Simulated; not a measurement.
# Ta wire along [100], 8 atoms a period: bands by functional and under strain, part 2 of 4

Aim: is the Ta wire along [100], 8 atoms a period a metal or a semiconductor?

DFT PBE, plane waves, PAW; relaxation of a wire's period (the session's first sound run).

So far. Step 2 (Relaxation of atoms and period): The cell's length comes to 3.055 Å with spin left out.

### 3. The wire at its relaxed period

This step: DFT PBE, plane waves, PAW; channels and complex bands of a perfect wire.

At the relaxed period the Bloch states of the perfect wire are found at each energy: those that move forward count the open channels, and those that decay describe how a disturbance dies away inside the wire itself. An energy step of 0.035 eV is under the 0.039 eV that the program asks for its thermal average at 300 K.

The input, input.yaml:

```yaml
crystal:
  lattice:
    - [11.78, 0.0, 0.0]
    - [0.0, 11.78, 0.0]
    - [0.0, 0.0, 3.0546280825]
  atoms:
    - { symbol: Ta, position: [0.431258484, 0.431258484, 0.0] }
    - { symbol: Ta, position: [0.430804978, 0.709073578, 0.0] }
    - { symbol: Ta, position: [0.709073578, 0.430804978, 0.0] }
    - { symbol: Ta, position: [0.695442242, 0.695442242, 0.0] }
    - { symbol: Ta, position: [0.304557758, 0.304557758, 0.5] }
    - { symbol: Ta, position: [0.290926422, 0.569195022, 0.5] }
    - { symbol: Ta, position: [0.569195022, 0.290926422, 0.5] }
    - { symbol: Ta, position: [0.568741516, 0.568741516, 0.5] }
kpoints:
  mp_grid: { grid: [1, 1, 27] }
  band_path: { path: ["Γ", Z], npoints: 50 }
scf:
  occupations: { method: fermi_dirac, width: 0.05 }
hamiltonian:
  xc: pbe
output:
  transmission:
    e_range: [-2, 2]
    de: 0.035
    kmesh: [1, 1]
    reduced_basis: true
    leads: [[0, 0]]
  dos: { e_range: [-5, 4] }
  write_potential: true
  write_density: true
  volumetric_format: npy
  elf: true
```

On the command line:

```sh
dft run input.yaml --threads 8 --pin off --max-ram 16384MiB --backend cpu --events-out ev --progress --plain --runs-dir out
```

Numbers of over 12 decimals in the logs are rounded to 6 here.

The log of the run:

```text
[...]
Crystal: 8 atoms, lattice volume = 423.886 Å³
Basis set: ecut = 420 eV, 8267 PW (Γ)
Bands: 63, of which v1, the nominal top of the filled ones, is band 52 counted from 1 (51 counted from 0)
Symmetry: 8 space group operations
[...]
k-points: 14 of 27
[...]
SCF iter   1: F=—  HF=-79443.792286 eV  |F-HF|=—  |Δ(HF+E_count)|=         —  Δρ=7.02e-3  dr2=8.15e-1  ethr=1.77e-3  ⟨swp⟩=10.3  Hψ=4115  notcnv=0
[...]
SCF iter   9: F=-79443.734646 eV  HF=-79443.734646 eV  |F-HF|=1.91e-8  |Δ(HF+E_count)|=   4.26e-7  Δρ=2.48e-6  dr2=5.46e-8  ethr=9.62e-11  ⟨swp⟩=8.4  Hψ=2711  notcnv=0
SCF 1 converged in 9 iterations: F = -79443.734646 eV  dr2 = 5.46e-8
[...]
NSCF: frozen V_eff on 51 k-points
transmission: 4 of 24 steps passed
transmission: 8 of 24 steps passed
[...]
transmission: 24 of 24 steps passed
WARN: The output density's exchange-correlation potential varies sharply where the density is thin. Do not read a vacuum level from v_tot or v_xc, or from such a field of the output density. On a cell that repeats whose density bears no net charge and no dipole along the vacuum's axis use v_es (v_loc + v_h of the components); under efield.dipole_correction with no amplitude use v_es + v_field, which holds any externa [...]
SCF converged after 9 iterations
Free energy (F): -79443.734646 eV
[...]
Internal energy: -79443.636100 eV  (E = F + TS)
E sigma→0 (E₀):  -79443.685373 eV
Entropy (-TS):   -0.098545 eV (-12.318 meV/atom)
Fermi energy:    4.253328 eV
[...]
--- Band table (eV; the first three rows and the last of 14) ---
  k-point 0: bands = [... 48 lower, 3.8992, 4.1280, 4.2262, 4.3462, 4.3573, 4.5322, 4.6986, 4.8210, ... 7 higher]
  k-point 1: bands = [... 48 lower, 3.9021, 4.1146, 4.1894, 4.3662, 4.4017, 4.4405, 4.7107, 4.7507, ... 7 higher]
  k-point 2: bands = [... 48 lower, 3.8543, 4.0681, 4.0772, 4.2836, 4.4071, 4.4362, 4.6789, 4.7490, ... 7 higher]
  k-point 13: bands = [... 48 lower, 3.7768, 3.8198, 4.1883, 4.3182, 4.6565, 4.8168, 4.8847, 4.9867, ... 7 higher]
--- Transmission ---
  basis      : 1209 plane waves across, 4 finite elements along
  points     : 1, standing for a mesh of 1 x 1
  filling    : by the input's occupations and mesh, since the crystals that have channels conduct as metals do. If one of these is a semiconductor, that mesh has misplaced its level
  energies   : 115 from -2.000000 to 1.990000 eV about the Fermi level, 0.035000 eV apart; the leads are filled to 0.000000 eV, and channels, transmission and decay are at -0.005000 eV
  crystal 0  : Ta8, at the sites [0, 0], period 3.0546 Å: whole cells are its period
    offset         : up to 0.0000 Å between an atom of the period and one for which it stands
    filled         : 14.9 meV under the level at which it is neutral
    channels       : 5.000000e0 a spin
    conductance    : 3.7881e14 S/m² at 300 K; may be off by some 0.1 % by where its bands' edges are placed, 8.9 % from the distance to neutral
```

Elapsed: 2.6 min, on 8 threads of AMD EPYC 9R45, shared host; peak memory 4.7 GiB; 17 min of CPU time.

Numbers from this step:

- energy at zero smearing: -79443.6854 eV
- channels at the energy nearest the Fermi level, one spin: 5
- conductance of the lead as this run defines it: 6.784 G₀
- band gap: 0 eV

The open channels of the lead, one spin by energy, zero at the Fermi level:

```tsv
energy (eV)	open channels of the lead, one spin
-2.00	7
-1.90	7
-1.79	5
-1.69	5
-1.58	9
-1.48	5
-1.37	9
-1.23	9
-1.12	6
-1.02	6
-0.92	8
-0.81	7
-0.70	12
-0.60	13
-0.49	7
-0.39	6
-0.28	5
-0.18	9
-0.07	6
-0.01	5
0.07	11
0.17	9
0.28	9
0.38	8
0.48	11
0.59	8
0.69	11
0.80	12
0.91	10
1.01	9
1.11	8
1.22	10
1.36	10
1.47	8
1.57	7
1.68	9
1.78	13
1.89	9
1.99	9
```

The slowest values at each energy, most degenerate partners merged, listed up to 1.5 1/Å. Im kz of the slowest decaying states against energy, zero at the Fermi level:

```tsv
energy (eV)	decay 1 (Å⁻¹)	decay 2 (Å⁻¹)	decay 3 (Å⁻¹)	decay 4 (Å⁻¹)
-2.0000	0.143	0.144	0.234	0.236
-1.7550	0.0951	0.141	0.177	0.183
-1.5100	0.0167	0.0469	0.154	0.180
-1.2650	0.158	0.165	0.197	0.223
-0.9850	0.0557	0.0988	0.121	0.126
-0.7400	0.034	0.0749	0.151	0.168
-0.4950	0.0334	0.0437	0.0515	0.102
-0.2500	0.0366	0.0558	0.0726	0.116
-0.0050	0.0325	0.0331	0.0635	0.0821
0.2400	0.0325	0.0514	0.129	0.163
0.4850	0.0707	0.0973	0.124	0.127
0.7650	0.0211	0.0407	0.0784	0.105
1.0100	0.0432	0.0688	0.0983	0.101
1.2550	0.103	0.121	0.135	0.177
1.5000	0.0436	0.0666	0.0795	0.115
1.7450	0.0556	0.0920	0.0981	0.121
```

The electronic bands at the labelled points (eV, zero at the Fermi level):

```tsv
point	band 49	band 50	band 51	band 52	band 53	band 54	band 55	band 56
Γ	-0.35	-0.13	-0.03	0.09	0.10	0.28	0.45	0.57
halfway	-0.75	-0.73	-0.52	-0.42	0.03	0.07	0.11	0.22
Z	-0.45	-0.45	0.00	0.00	0.48	0.48	0.69	0.69
```

Electrostatic potential energy in the ca plane at fractional y = 0.291, with atoms of Ta within 0.2 Å of it. With pseudopotentials it is smooth inside the atoms' cores, unlike the true potential.

Ten even steps from '_' (-61 eV) to '@' (8 eV), each cell a mean:
```
@@@@@@@@@@@@@@@@@@@@@@@@@@@@@@@@
@@@@@@@@@@@@@@@@@@@@@@@@@@@@@@@@
@@@@@@@@@@@@@@@@@@@@@@@@@@@@@@@@
@@@@@@@@@@@@@@@@@@@@@@@@@@@@@@@@
@@@@@@@@@@@@@@@@@@@@@@@@@@@@@@@@
@@@@@@@@@@@@@@@@@@@@@@@@@@@@@@@@
@@@@@@@@@@@@@@@@@@@@@@@@@@@@@@@@
@@@@@@@@@@@@@@%%%%%%@@@@@@@@@@@@
@@@@@@%%%%##**++++++**##%%%%@@@@
@@@@%%##++--..______..--++##%%@@
@@@@%%##++::__________::++##%%@@
@@@@@@%%##**==------==**##%%@@@@
@@@@@@@@@@%%%%%%%%%%%%%%@@@@@@@@
@@@@@@@@@@@@@@@@@@@@@@@@@@@@@@@@
@@@@@@@@%%%%##########%%%%@@@@@@
@@@@%%##**==--......--==**##%%@@
@@@@%%##++::__________::++##%%@@
@@@@%%##**++--::..::--++**##%%@@
@@@@@@@@%%%%####**####%%%%@@@@@@
@@@@@@@@@@@@@@@@@@@@@@@@@@@@@@@@
@@@@@@@@@@@@@@@@@@@@@@@@@@@@@@@@
@@@@@@@@@@@@@@@@@@@@@@@@@@@@@@@@
@@@@@@@@@@@@@@@@@@@@@@@@@@@@@@@@
@@@@@@@@@@@@@@@@@@@@@@@@@@@@@@@@
```
Columns run along c (3.1 Å; values clipped at the 3rd and 97th percentile), rows up along a (11.8 Å). Atoms in or near the plane, at fractional coordinates: Ta at (0.50, 0.30), Ta at (0.50, 0.57).

Valence density in the ca plane at fractional y = 0.291, with atoms of Ta within 0.2 Å of it. It is the smooth field of the valence electrons, not physical close to the nuclei.

Ten even steps from '_' (0.0 e/Å³) to '@' (4.4 e/Å³), each cell a mean:
```
________________________________
________________________________
________________________________
________________________________
________________________________
________________________________
________________________________
________________________________
________....::--==--::....______
______..--**%%@@@@@@%%**--..____
______..--##@@@@%%@@@@##--..____
________..::==++**++==::..______
________________..______________
________________________________
____________..........__________
______..::==**%%%%%%**==::..____
______..--##@@@@@@@@@@##--..____
______..::==**%%%%%%**==::..____
____________..........__________
________________________________
________________________________
________________________________
________________________________
________________________________
```
Columns run along c (3.1 Å), rows up along a (11.8 Å). Atoms in or near the plane, at fractional coordinates: Ta at (0.50, 0.30), Ta at (0.50, 0.57).

ELF in the ca plane at fractional y = 0.291, with atoms of Ta within 0.2 Å of it. It is the smooth field of the valence electrons, not physical close to the nuclei.

Ten even steps from '_' (0.00) to '@' (0.72), each cell a mean:
```
________________________________
________________________________
__________..............________
______....::--======--::....____
......::--++**######**++--::....
::::--==++**%%%%%%%%%%**++==--::
++++******##############******++
@@@@%%##++==----------==++##%%@@
@@%%**==--==**######**==--==**%%
**++----##@@@@**++**@@@@##----++
==--::--##@@%%==::==%%@@##--::--
**++--::--**##%%%%%%##**--::--++
******++==--------------==++****
******##******++++++******##****
****++==----==========----==++**
**++----==##@@%%%%%%@@##==----++
++==::==%%@@%%==::==%%@@%%==::==
++++--==**@@@@@@%%@@@@@@**==--++
##**++------====++====------++**
##**++==--::..........::--==++**
++====--::......__......::--====
::::::....______________....::::
________________________________
________________________________
```
Columns run along c (3.1 Å), rows up along a (11.8 Å). Atoms in or near the plane, at fractional coordinates: Ta at (0.50, 0.30), Ta at (0.50, 0.57).

By hand: the program gives 3.7881 × 10^14 S/m² over the cell's cross-section of 138.77 Å² = 1.388 × 10^-18 m², so one cell conducts 5.257 × 10^-4 S. Divided by G0 = 2e²/h = 7.748 × 10^-5 S this is 6.78 G0, a resistance of 1.90 kΩ.

At the computed energy nearest the Fermi level there are 5 channels a spin, and the thermal average gives 6.78 G₀.

### 4. Levels at the same atoms, level LDA, cutoff 420 eV

This step: DFT LDA, plane waves, PAW; bands of a perfect wire at the PBE geometry.

The atoms stay at the PBE geometry and the functional changes. At fixed atoms LDA and the gradient-corrected functionals usually give like bands; this run checks that. Against the first PBE run of this kind, the mesh along the wire has 20 points against 27.

input.yaml, the sections that differ from step 3:

```yaml
kpoints:
  mp_grid: { grid: [1, 1, 20] }
  band_path: { path: ["Γ", Z], npoints: 50 }
hamiltonian:
  xc: lda
# crystal, scf: as in step 3
# output: removed
```

The log of the run:

```text
[...]
Crystal: 8 atoms, lattice volume = 423.886 Å³
Basis set: ecut = 420 eV, 8267 PW (Γ)
Bands: 63, of which v1, the nominal top of the filled ones, is band 52 counted from 1 (51 counted from 0)
Symmetry: 8 space group operations
[...]
k-points: 11 of 20
[...]
SCF iter   1: F=—  HF=-77444.982981 eV  |F-HF|=—  |Δ(HF+E_count)|=         —  Δρ=7.81e-3  dr2=1.18e0  ethr=1.77e-3  ⟨swp⟩=10.5  Hψ=3306  notcnv=0
[...]
SCF iter   9: F=-77444.847740 eV  HF=-77444.847740 eV  |F-HF|=2.15e-9  |Δ(HF+E_count)|=   1.69e-7  Δρ=2.88e-6  dr2=5.03e-8  ethr=9.62e-11  ⟨swp⟩=9.6  Hψ=2218  notcnv=0
SCF 1 converged in 9 iterations: F = -77444.847740 eV  dr2 = 5.03e-8
[...]
SCF converged after 9 iterations
Free energy (F): -77444.847740 eV
[...]
Internal energy: -77444.737319 eV  (E = F + TS)
E sigma→0 (E₀):  -77444.792529 eV
Entropy (-TS):   -0.110421 eV (-13.803 meV/atom)
Fermi energy:    3.965035 eV
[...]
--- Band table (eV; the first three rows and the last of 11) ---
  k-point 0: bands = [... 48 lower, 3.6030, 3.8769, 3.9330, 4.0187, 4.0289, 4.2374, 4.4029, 4.5127, ... 7 higher]
  k-point 1: bands = [... 48 lower, 3.5965, 3.8541, 3.8628, 4.0467, 4.0938, 4.1113, 4.4064, 4.4233, ... 7 higher]
  k-point 2: bands = [... 48 lower, 3.5037, 3.6521, 3.7887, 3.9001, 4.0101, 4.1176, 4.4431, 4.4808, ... 7 higher]
  k-point 10: bands = [... 48 lower, 3.5345, 3.5345, 3.9747, 3.9747, 4.4353, 4.4353, 4.6882, 4.6882, ... 7 higher]
```

The job ended after 2.9 s (8 threads; peak memory 1.6 GiB).

Numbers from this step:

```
energy at zero smearing : -77444.7925 eV
```

The electronic bands at the labelled points (eV, zero at the Fermi level):

```tsv
point	band 49	band 50	band 51	band 52	band 53	band 54	band 55	band 56
Γ	-0.36	-0.09	-0.03	0.05	0.06	0.27	0.44	0.55
halfway	-0.75	-0.74	-0.52	-0.41	0.02	0.06	0.10	0.20
Z	-0.43	-0.43	0.01	0.01	0.47	0.47	0.72	0.72
```

Bands cross the Fermi level, as under PBE at the relaxed period.

### 5. Another level of theory, level PBEsol, cutoff 420 eV

This step: DFT PBEsol, plane waves, PAW; bands of a perfect wire at the PBE geometry.

The atoms stay at the PBE geometry and the functional changes. At fixed atoms LDA and the gradient-corrected functionals usually give like bands; this run checks that. Against the first PBE run of this kind, the mesh along the wire has 20 points against 27.

input.yaml: that of step 4 with these lines changed.

```diff
@@ -20,2 +20,2 @@
 hamiltonian:
-  xc: lda
+  xc: pbesol
```

The log of the run:

```text
[...]
Crystal: 8 atoms, lattice volume = 423.886 Å³
Basis set: ecut = 420 eV, 8267 PW (Γ)
Bands: 63, of which v1, the nominal top of the filled ones, is band 52 counted from 1 (51 counted from 0)
Symmetry: 8 space group operations
[...]
k-points: 11 of 20
[...]
--- Band table (eV; the first three rows and the last of 11) ---
  k-point 0: bands = [... 48 lower, 3.7925, 4.0288, 4.1189, 4.2374, 4.2425, 4.4385, 4.5871, 4.7178, ... 7 higher]
  k-point 1: bands = [... 48 lower, 3.7831, 4.0050, 4.0493, 4.2610, 4.2888, 4.3255, 4.6021, 4.6090, ... 7 higher]
  k-point 2: bands = [... 48 lower, 3.6920, 3.8432, 3.9367, 4.0883, 4.1973, 4.3311, 4.6664, 4.6703, ... 7 higher]
  k-point 10: bands = [... 48 lower, 3.7045, 3.7045, 4.1509, 4.1509, 4.6274, 4.6274, 4.8459, 4.8459, ... 7 higher]
[key lines of the parts left out:]
SCF converged after 9 iterations
Free energy (F): -78436.482318 eV
Fermi energy:    4.151549 eV
```

It took 3 s on 8 threads; peak memory 1.6 GiB; 22 s of CPU time.

Electronic bands along the path, in eV, zero at the Fermi level:

```tsv
point	band 49	band 50	band 51	band 52	band 53	band 54	band 55	band 56
Γ	-0.36	-0.12	-0.03	0.09	0.09	0.29	0.44	0.57
halfway	-0.76	-0.74	-0.52	-0.42	0.02	0.06	0.10	0.21
Z	-0.45	-0.45	0.00	0.00	0.48	0.48	0.69	0.69
```

Bands cross the Fermi level, as under PBE at the relaxed period.

### 6. Levels at the same atoms, level r2SCAN, cutoff 500 eV

This step: DFT r2SCAN, plane waves, PAW; bands of a perfect wire at the PBE geometry.

The atoms stay at the PBE geometry and the functional changes. r2SCAN also reads the kinetic-energy density; it often gives larger moments and wider gaps than PBE, at a higher cost. Against the first PBE run of this kind, the cutoff is 500 eV against 420 and the mesh along the wire has 20 points against 27.

input.yaml: that of step 5 with these lines changed.

```diff
@@ -20,2 +20,2 @@
 hamiltonian:
-  xc: pbesol
+  xc: r2scan
```

The log of the run:

```text
[...]
Crystal: 8 atoms, lattice volume = 423.886 Å³
Basis set: ecut = 500 eV, 10827 PW (Γ), exchange–correlation on 360×360×96 points (64 copies of the dense FFT grid, shifted against one another)
Bands: 63, of which v1, the nominal top of the filled ones, is band 52 counted from 1 (51 counted from 0)
Symmetry: 8 space group operations
[...]
k-points: 11 of 20
[...]
--- Band table (eV; the first three rows and the last of 11) ---
  k-point 0: bands = [... 48 lower, 3.8404, 3.9825, 4.1597, 4.3791, 4.4295, 4.5535, 4.6794, 4.8458, ... 7 higher]
  k-point 1: bands = [... 48 lower, 3.8264, 3.9538, 4.0853, 4.3367, 4.4220, 4.4906, 4.7061, 4.7413, ... 7 higher]
  k-point 2: bands = [... 48 lower, 3.7462, 3.8650, 3.8754, 4.1249, 4.2712, 4.4747, 4.7897, 4.8467, ... 7 higher]
  k-point 10: bands = [... 48 lower, 3.6710, 3.6710, 4.1930, 4.1930, 4.7243, 4.7243, 4.8935, 4.8935, ... 7 higher]
[key lines of the parts left out:]
SCF converged after 10 iterations
Free energy (F): -79539.326329 eV
Fermi energy:    4.207176 eV
```

The job ended after 5.9 s (8 threads; peak memory 2.5 GiB; 44 s of CPU time).

The electronic bands at the labelled points (eV, zero at the Fermi level):

```tsv
point	band 49	band 50	band 51	band 52	band 53	band 54	band 55	band 56
Γ	-0.37	-0.22	-0.05	0.17	0.22	0.35	0.47	0.64
halfway	-0.83	-0.75	-0.59	-0.50	0.02	0.06	0.13	0.24
Z	-0.54	-0.54	-0.01	-0.01	0.52	0.52	0.69	0.69
```

Bands cross the Fermi level, as under PBE at the relaxed period.

(Continued in part 3 of 4.)

[Logs are printed without paths, hosts, clocks, repeated set-up lines and the standing remarks that a program may print on its own settings, such as how far it seeks lower states.]

[Hosts, paths, dates, database ids (printed as entryN), source tags and the programs' standing remarks are cut or masked in the printed files.]
